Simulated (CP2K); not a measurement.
Consider methanethiol at its PBE geometry (Å).

```xyz
6

C    -0.4950   -0.0167    0.0104
S     1.1316    0.7993   -0.1027
H    -0.6195   -0.5325    0.9694
H    -1.2408    0.7846   -0.0547
H    -0.6553   -0.7132   -0.8202
H     1.8791   -0.3215   -0.0022
```

Method: CP2K XAS_TDP, all-electron GAPW, PBEh(45%), aug-cc-pVTZ, TDA, ZORA, spin–orbit coupling.

**Question.** Where do the S L₂,₃-edge lines lie, and how strong are they?

Leading lines: S2 163.69 eV. The leading line of an atom is its first one with 35 % of the strongest within 2.5 eV of its lowest line over the strength cut. 

The first six lines of each atom computed with a strength over 0.0003:

```tsv
atom	energy (eV)	states	strength, one atom
S2 (bonded to C and H)	162.31	1	0.0006
	162.58	1	0.0024
	162.85	1	0.0021
	163.23	2	0.0005
	163.58	1	0.0010
	163.65	1	0.0013
```

Lines are vertical, at one geometry, with no vibrational structure. Without a correction of the core level, line positions, and the gaps between valence and Rydberg lines, follow the share of exact exchange. Rydberg lines, and the discretised continuum above threshold, depend on the basis and the box.

Measured cost: 61 s on 2 threads of Arm Neoverse V1, shared host (CP2K, core-level spectrum, PBEh(45%), all-electron, CH4S, 6 atoms, basis aug-cc-pVTZ).

[Banner, clock and machine lines of the logs are left out without a mark of their own.]

[Logs are printed without paths, hosts, clocks, repeated set-up lines and the standing remarks that a program may print on its own settings, such as how far it seeks lower states.]

[Hosts, paths, dates, database ids (printed as entryN), source tags and the programs' standing remarks are cut or masked in the printed files.]
